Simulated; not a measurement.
Records of electronic-structure calculations.

## Simulated STM of Pt(110)-(3x1)-Tl surface alloy

The cell holds 15 atoms: 14 Pt and 1 Tl. Cell: a = 3.920 Å, b = 8.316 Å, c = 22.988 Å, α = 90.0°, β = 90.0°, γ = 90.0°. Vacuum lies along c.

| Quantity | Value |
| --- | --- |
| method | plane-wave DFT, LDA, built-in PAW; Tersoff-Hamann images (and 1 further level or step) |
| program | unnamed code |
| settings of one run | cutoff 420 eV, 16×8×1 k-mesh, Fermi-Dirac occupations, smearing width 0.05 eV, surface Pt(110)-(3x1)-Tl surface alloy, biases (-0.2, -0.7, -1.5, 0.2, 0.7, 1.5) V, heights (2.5, 4) Å, PAW set soft 2 |
| cost | 4 runs, 8.7 min in all on 4 threads of AMD EPYC 7R13 (Zen 3), shared host (the runs of this entry) |
| notes | The program’s warnings: xc potential rough in thin density. The in-plane cell was held at the value typed in, not relaxed. Spin-orbit coupling is left out, which matters for the bands of elements this heavy. |
| work function | 5.09 eV |
| filled states, sample bias -0.2 V, setpoint the mean density at 2.5 Å | corrugation 1.3 Å, highest over Tl |
| filled states, sample bias -0.2 V, setpoint the mean density at 4 Å | corrugation 0.89 Å, highest over Tl |
| filled states, sample bias -0.7 V, setpoint the mean density at 2.5 Å | corrugation 1.2 Å, highest over Tl |
| filled states, sample bias -0.7 V, setpoint the mean density at 4 Å | corrugation 0.87 Å, highest over Tl |
| filled states, sample bias -1.5 V, setpoint the mean density at 2.5 Å | corrugation 1.1 Å, highest over Tl |
| filled states, sample bias -1.5 V, setpoint the mean density at 4 Å | corrugation 0.78 Å, highest over Tl |
| empty states, sample bias +0.2 V, setpoint the mean density at 2.5 Å | corrugation 0.56 Å, highest over Tl |
| empty states, sample bias +0.2 V, setpoint the mean density at 4 Å | corrugation 0.24 Å, highest over Pt |
| empty states, sample bias +0.7 V, setpoint the mean density at 2.5 Å | corrugation 0.64 Å, highest over Tl |
| empty states, sample bias +0.7 V, setpoint the mean density at 4 Å | corrugation 0.32 Å, highest 1.3 Å off the nearest upper atom (Pt) |
| empty states, sample bias +1.5 V, setpoint the mean density at 2.5 Å | corrugation 1.1 Å, highest over Tl |
| empty states, sample bias +1.5 V, setpoint the mean density at 4 Å | corrugation 0.74 Å, highest over Tl |

The bright spots lie over Tl in the filled states and over Tl or, by bias and height, over Pt or, by bias and height, over a site between the upper atoms in the empty states, with corrugations from 0.24 to 1.3 Å. Between 3 and 5 Å the density falls as exp(−2κz) with κ from 1.11 to 1.27 Å⁻¹, so the current drops by a factor of 9.1 to 13 per ångström.

[Hosts, paths, dates, database ids (printed as entryN), source tags and the programs' standing remarks are cut or masked in the printed files.]
